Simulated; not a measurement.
Entries from a set of simulations; values are calculated unless marked as measured.

```
! title: BiB3: relaxing a made-up structure
! method: DFT, PBE, plane-wave PAW, files of the set soft_1, scalar-relativistic, no spin, cell and ions relaxed at zero pressure; PAW set soft_1 (and 1 further level or step)
! program: unnamed code
! settings of one run: cutoff 420 eV, 8×8×8 k-mesh, Fermi-Dirac occupations, smearing width 0.05 eV, PAW set soft 1
! cost: 2 runs, 3.6 s in all on 4 threads of Arm Neoverse V2, shared host (the runs of this entry)
! notes: Bands cross the Fermi level, so it is a metal or semimetal at this level. Spin-orbit coupling is left out, which can matter for elements this heavy.
! space group, relaxed: Pm-3m
! conventional cell: a = 3.816, b = 3.816, c = 3.816 Å; α = 90.0°, β = 90.0°, γ = 90.0°
! volume per atom: 13.89 Å³ (guess 11.16)
CELL_PARAMETERS angstrom
3.81591 0.00000 0.00000
0.00000 3.81591 0.00000
0.00000 0.00000 3.81591
ATOMIC_POSITIONS crystal
Bi 0.00000 0.00000 0.00000
B 0.50000 0.50000 0.00000
B 0.50000 0.00000 0.50000
B 0.00000 0.50000 0.50000
```

[Logs are printed without paths, hosts, clocks, repeated set-up lines and the standing remarks that a program may print on its own settings, such as how far it seeks lower states.]

[Hosts, paths, dates, database ids (printed as entryN), source tags and the programs' standing remarks are cut or masked in the printed files.]
